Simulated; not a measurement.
# Fe(100) / 5 layers LiH / Fe(100): current against voltage, part 2 of 2

Wanted: I(V), the biased transmission and the potential profile of Fe(100) / 5 layers LiH / Fe(100).

unnamed code; plane-wave DFT, PBE+D3(BJ), PAW files, collinear spin; relaxation of a short slab with its lowest layers held; PAW set soft_1 (the session's first sound run).

So far. Step 2 (Relaxation of a short slab): The largest force component on a free atom ends at 0.020 eV/Å, under the tolerance of 0.03, after 25 steps. Step 3 (Current against voltage): The biased cycles converged, and the potential of a lead differs from one period to the next by at most 46 meV, within some hundredths of an eV as wanted.

**5. The sweep with antiparallel moments**

The upper electrode's moments are turned round and all else is kept, so that majority electrons of one side must enter minority states of the other.

t

This step: plane-wave DFT, PBE, PAW files, collinear spin; density and current solved under bias between two reservoirs (Landauer), middle relaxed in a short slab, bulk layers laid on; PAW set soft_1.

Contents of input.yaml:

```yaml
crystal:
  lattice:
    - [2.8665, 0.0, 0.0]
    - [0.0, 2.8665, 0.0]
    - [0.0, 0.0, 65.9702915515]
  atoms:
    - { symbol: Fe, position: [0.5, 0.5, 0.1061083684], spin: 3.0 }
    - { symbol: Fe, position: [0.0, 0.0, 0.1278340568], spin: 3.0 }
    - { symbol: Fe, position: [0.5, 0.5, 0.1495597453], spin: 3.0 }
    - { symbol: Fe, position: [0.0, 0.0, 0.1712854337], spin: 3.0 }
    - { symbol: Fe, position: [0.5, 0.5, 0.1930111221], spin: 3.0 }
    - { symbol: Fe, position: [0.0, 0.0, 0.2147368106], spin: 3.0 }
    - { symbol: Fe, position: [0.5, 0.5, 0.236462499], spin: 3.0 }
    - { symbol: Fe, position: [0.0, 0.0, 0.2581881874], spin: 3.0 }
[... 29 atom lines left out ...]
    - { symbol: Fe, position: [0.5, 0.5, 0.8287145663], spin: -3.0 }
    - { symbol: Fe, position: [0.0, 0.0, 0.8504402547], spin: -3.0 }
    - { symbol: Fe, position: [0.5, 0.5, 0.8721659432], spin: -3.0 }
    - { symbol: Fe, position: [0.0, 0.0, 0.8938916316], spin: -3.0 }
magnetization:
  spin_polarized: true
kpoints:
  mp_grid: { grid: [7, 7, 1] }
hamiltonian:
  xc: pbe
  pseudopotentials: { kind: paw, paw: { folder: soft_1 } }
scf:
  occupations: { method: fermi_dirac, width: 0.1 }
  max_iter: 80
output:
  current_voltage:
    leads: [[5, 7], [34, 36]]
    bias: [0.25, 0.5, 1.0]
    kmesh: [18, 18]
    de: 0.036
    electrode_ends: [15, 26]
  write_potential: true
  write_density: true
  volumetric_format: npy
```

Run with:

```
$ dft run input.yaml --threads 4 --pin off --max-ram 15360MiB --backend cpu --events-out ev --progress --plain --runs-dir out
```

Run time: 53 min. Hardware: 4 threads of Intel Xeon Platinum 8375C at 2.90GHz (Ice Lake), shared host; peak memory 6.6 GiB.

Numbers from this step:

```
free energy                               : -139998.3074 eV
magnetization                             : 2.281 μB
conductance at 0 V                        : 3.86e11 S/m²
conductance at 0 V per cell               : 4.10e-4 G₀
current at 0.25 V                         : 7.59e-9 A
voltage drop at 0.25 V                    : 0.2499 V
current at 0.5 V                          : 2.16e-8 A
voltage drop at 0.5 V                     : 0.4997 V
current at 1 V                            : 9.84e-8 A
voltage drop at 1 V                       : 0.9989 V
I/V at the lowest positive bias, per cell : 3.92e-4 G₀
```

Cell area 8.217 Å². Table of current through one cell by bias:

```csv
bias (V),I (nA),current ampere up (nA),current_ampere down (nA)
0.000,0,0,0
0.250,7.59,3.73,3.85
0.500,21.6,9.69,11.9
1.000,98.4,30.1,68.2
```

Curves for up to five of the biases; the window between the two Fermi levels is ±V/2. Table of transmission per spin, zone mean, spin up by energy, zero at the mean Fermi level; read off at these points:

```csv
energy (eV),0 V,0.25 V,0.5 V,1 V
-0.792,-,-,-,8.3e-5
-0.684,-,-,-,8.3e-5
-0.576,-,-,-,6.9e-5
-0.468,-,-,1.5e-4,8.8e-5
-0.324,-,2.0e-4,1.7e-4,1.7e-4
-0.216,1.9e-4,2.1e-4,2.8e-4,2.5e-4
-0.108,2.2e-4,2.5e-4,4.4e-4,3.2e-4
0.000,4.0e-4,2.9e-4,4.1e-4,5.1e-4
0.108,8.2e-4,6.2e-4,4.7e-4,5.0e-4
0.144,9.2e-4,7.5e-4,5.8e-4,4.2e-4
0.216,9.1e-4,0.00113,9.2e-4,5.5e-4
0.252,9.2e-4,8.9e-4,9.7e-4,6.1e-4
0.324,-,0.00114,7.8e-4,9.0e-4
0.468,-,-,0.00133,0.00373
0.576,-,-,-,0.00999
0.684,-,-,-,0.0348
0.792,-,-,-,0.0367
```

Curves for up to five of the biases; the window between the two Fermi levels is ±V/2. The transmission per spin, zone mean, spin down by energy, zero at the mean Fermi level; read off at these points:

```csv
energy (eV),0 V,0.25 V,0.5 V,1 V
-0.792,-,-,-,5.7e-5
-0.720,-,-,-,9.7e-5
-0.648,-,-,-,1.7e-4
-0.540,-,-,6.1e-4,3.9e-4
-0.468,-,-,0.00134,9.7e-4
-0.396,-,2.9e-4,0.00139,6.7e-4
-0.324,-,2.2e-4,3.7e-4,0.00102
-0.252,1.8e-4,4.9e-4,3.7e-4,0.00135
-0.144,1.6e-4,3.1e-4,4.7e-4,0.00335
-0.072,2.6e-4,4.0e-4,5.1e-4,9.0e-4
0.000,3.8e-4,3.6e-4,3.2e-4,0.00152
0.072,6.0e-4,4.7e-4,3.5e-4,0.00116
0.144,0.00107,6.2e-4,3.5e-4,0.00179
0.252,8.4e-4,3.2e-4,0.00258,0.00180
0.324,-,0.00396,0.00274,0.00189
0.396,-,0.00581,0.00411,0.00161
0.468,-,-,0.00573,0.00215
0.540,-,-,0.00691,0.0102
0.648,-,-,-,0.0162
0.720,-,-,-,0.0132
0.792,-,-,-,0.0177
```

Open channels of the leads at 0 V, zone mean against energy, zero at the Fermi level:

```csv
energy (eV),channels left up,channels_left down,channels right up,channels_right down
-0.288,2.19,1.19,1.18,2.17
-0.252,2.20,1.13,1.12,2.10
-0.216,2.17,1.10,1.10,2.17
-0.180,2.20,1.03,1.03,2.15
-0.144,2.18,1.03,1.03,2.18
-0.108,2.10,0.994,0.994,2.10
-0.072,2.07,0.969,0.969,2.07
-0.036,2.04,0.858,0.858,2.06
0.000,1.93,0.883,0.883,1.88
0.036,1.91,0.870,0.870,1.86
0.072,1.76,0.815,0.815,1.76
0.108,1.54,0.796,0.796,1.54
0.144,1.45,0.846,0.846,1.44
0.180,1.23,0.883,0.883,1.24
0.216,1.21,0.907,0.907,1.23
0.252,1.16,0.858,0.858,1.13
0.288,1.10,0.895,0.895,1.10
```

Table of Hartree potential energy less that at 0 V, planar mean by z:

```
z (Å)  0.25 V (eV)  0.5 V (eV)  1 V (eV)
    0     -0.00433    -0.00716   -0.0134
    2       0.0436      0.0885     0.177
    4       0.0911       0.183     0.365
    6        0.123       0.246     0.489
    8        0.122       0.244     0.485
   10        0.122       0.244     0.485
   12        0.122       0.244     0.485
   14        0.122       0.244     0.485
   16        0.122       0.243     0.484
   18        0.122       0.243     0.483
   20        0.122       0.244     0.485
   22        0.122       0.244     0.485
   24        0.122       0.244     0.485
   26        0.123       0.244     0.485
   28        0.123       0.244     0.486
   30        0.108       0.216     0.433
   32       0.0530       0.108     0.232
   34     -0.00618    -0.00958   0.00337
   36      -0.0661      -0.130    -0.243
   38       -0.118      -0.236    -0.472
   40       -0.128      -0.256    -0.515
   42       -0.128      -0.257    -0.516
   44       -0.128      -0.256    -0.515
   46       -0.128      -0.256    -0.515
   48       -0.128      -0.256    -0.514
   50       -0.128      -0.256    -0.514
   52       -0.128      -0.256    -0.514
   54       -0.128      -0.256    -0.515
   56       -0.128      -0.256    -0.515
   58       -0.128      -0.256    -0.515
   60       -0.129      -0.258    -0.518
   62      -0.0982      -0.195    -0.390
   64      -0.0513      -0.101    -0.201
```

The conductance at 0 V is 3.9e11 S/m², 0.22 times the 1.8e12 S/m² of the last finished run.

**6. Differences of the sweep**

This step: plane-wave DFT, PBE, PAW files, collinear spin; density and current solved under bias between two reservoirs (Landauer), differences of the sweep; PAW set soft_1.

dI/dV by differences against bias:

```csv
bias (V),dI/dV by differences (G0 a cell)
0.125,3.9e-4
0.375,7.2e-4
0.750,0.00198
```

**7. Magnetoresistance at zero bias**

e

This step: plane-wave DFT, PBE, PAW files, collinear spin; density and current solved under bias between two reservoirs (Landauer), middle relaxed in a short slab, bulk layers laid on; (parallel - antiparallel) / antiparallel; PAW set soft_1.

This step gave:

```yaml
parallel: 1.77e12
antiparallel: 3.86e11
tunnel_magnetoresistance: 359.3 %
```

The parallel state passes 4.59 times what the antiparallel one does.

**8. Magnetoresistance at 0.5 V**

Numbers from this step:

- parallel: 6.71e-8
- antiparallel: 2.16e-8
- tunnel magnetoresistance: 210.7 %

The parallel state passes 3.11 times what the antiparallel one does.

**9. Magnetoresistance at 1 V**

Numbers from this step:

- parallel: 1.54e-7
- antiparallel: 9.84e-8
- tunnel magnetoresistance: 56.40 %

The parallel state passes 1.56 times what the antiparallel one does.

**10. Results**

```json
{
 "conductance at 0 V, parallel moments": "1.8e12 S/m²",
 "current density at 0.25 V, parallel moments": "3.72e11 A/m²",
 "current density at 0.5 V, parallel moments": "8.16e11 A/m²",
 "current density at 1 V, parallel moments": "1.87e12 A/m²",
 "voltage drop at 1 V, parallel moments": "0.999 V",
 "tunnel magnetoresistance (at zero bias)": "359 %",
 "tunnel magnetoresistance (of the current at 0.5 V)": "211 %",
 "tunnel magnetoresistance (of the current at 1 V)": "56.4 %"
}
```

**Reading.** With parallel moments the junction passes 1.9e12 A/m² at 1 V and has a conductance of 1.8e12 S/m² at 0 V; the magnetoresistance at zero bias is 359 %. With 0.0019 G0 per surface cell the junction is in the tunnelling regime. 99.9 % of the bias falls between the cuts in the two leads at 1 V, the rest at the reservoirs. I/V changes by a factor of 1.3 from 0.25 to 1 V: the curve is superlinear. The program's estimate of what unresolved edges and levels may hide is 0.29 times the current at worst; it passes a fifth at 0.25 V, so those currents, and ratios taken from them, are uncertain by as much. On every other k-point the current of the parallel run differs by up to 17 % (at 0.25 V), so the mesh isn't converged. On every other k-point the current of the antiparallel run differs by up to 35 % (at 0.5 V), so the mesh isn't converged. There the estimate for unresolved edges and levels reaches 0.32 times the current. The magnetoresistance goes from 359 % at zero bias to 56 % at the largest bias. Spin flips, magnons and disorder, which lower it in experiments, are absent. A semilocal functional makes the barrier's gap too small, which is expected to leave the current too high. One magnetic start was tried for each arrangement, and the two spins conduct in parallel without mixing. The LiH is strained by -0.71 % in plane.

[Logs are printed without paths, hosts, clocks, repeated set-up lines and the standing remarks that a program may print on its own settings, such as how far it seeks lower states.]

[Hosts, paths, dates, database ids (printed as entryN), source tags and the programs' standing remarks are cut or masked in the printed files.]
